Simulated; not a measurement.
## λ, α²F and ρ(T) of BaZnPd in the AlB2 type

It takes space group P-6m2 (No. 187, hexagonal). The conventional cell has a = 4.529 Å, b = 4.529 Å, c = 4.584 Å, α = 90.00°, β = 90.00°, γ = 120.00°. Nearest to Ba lie 6 Zn at 3.48 Å and 6 Pd at 3.48 Å. Nearest to Zn lie 3 Pd at 2.62 Å and 6 Ba at 3.48 Å. Nearest to Pd lie 3 Zn at 2.62 Å and 6 Ba at 3.48 Å. Farther neighbours are not listed.

```xyz
3
Lattice="4.5294 0.0000 0.0000 -2.2647 3.9226 0.0000 0.0000 0.0000 4.5843" Properties=species:S:1:pos:R:3 pbc="T T T"
Ba    0.0000    0.0000    0.0000
Zn    0.0000    2.6151    2.2922
Pd    2.2647    1.3075    2.2922
```

```yaml
method: DFT PBE, scalar-relativistic, plane waves, PAW; PAW set soft_1
program: unnamed code
settings_of_one_run: cutoff 420 eV, 9×9×6 k-mesh, Methfessel-Paxton occupations, smearing width 0.2 eV, 12×12×8 scattering mesh, 3×3×2 q-mesh, PAW set soft 1
cost: 9 runs, 52 min in all on 4 threads of Arm Neoverse V1, shared host (the runs of this entry)
notes: The structure was built from a prototype and need not be the compound’s stable phase. The program’s warnings: eigensolver not converged and phonon interpolation lacks quadrupole term. The resistivity is not converged: the component that moves most changes by 12 % between the two finest meshes at 300 K. The structure is a hand-built model. In the run quoted no mode is imaginary at the wavevectors of the 3×3×2 mesh; wavevectors off that mesh are interpolated. Only scattering by harmonic phonons counts; impurities, grain boundaries and thermal expansion are left out. The structure was built by hand as an ordered model, and its stability against other phases was not tested.
run: PBE, q 3×3×2, k 9×9×6, scattering 12×12×8
coupling_constant_lambda: 0.272
log_mean_phonon_energy_omega_log: 9.15 meV
states_at_the_fermi_level: 0.674 states/eV/spin/cell
resistivity_at_300_k: 15.2, 15.2, 31.1 μΩ cm (xx, yy, zz)
drude_plasma_energy: 4.69, 4.69, 3.08 eV (xx, yy, zz)
resistivity_times_mean_free_path: 15.8, 15.8, 31.6 × 10⁻¹⁶ Ω m² (xx, yy, zz)
hall_coefficient_at_300_k: -42, -42, -71 (field along x, y, z) × 10⁻¹¹ m³/C
change_between_its_two_finest_scattering_meshes: λ 1 %, resistivity at 300 K 12 %
time_of_that_run: 24 min
```

On the last rung that gave a resistivity at the base settings (q 3×3×2, k 9×9×6, scattering 12×12×8), BaZnPd in the AlB2 type has λ = 0.27 and a phonon-limited resistivity of 20.5 μΩ cm at 300 K.

[Logs are printed without paths, hosts, clocks, repeated set-up lines and the standing remarks that a program may print on its own settings, such as how far it seeks lower states.]

[Hosts, paths, dates, database ids (printed as entryN), source tags and the programs' standing remarks are cut or masked in the printed files.]
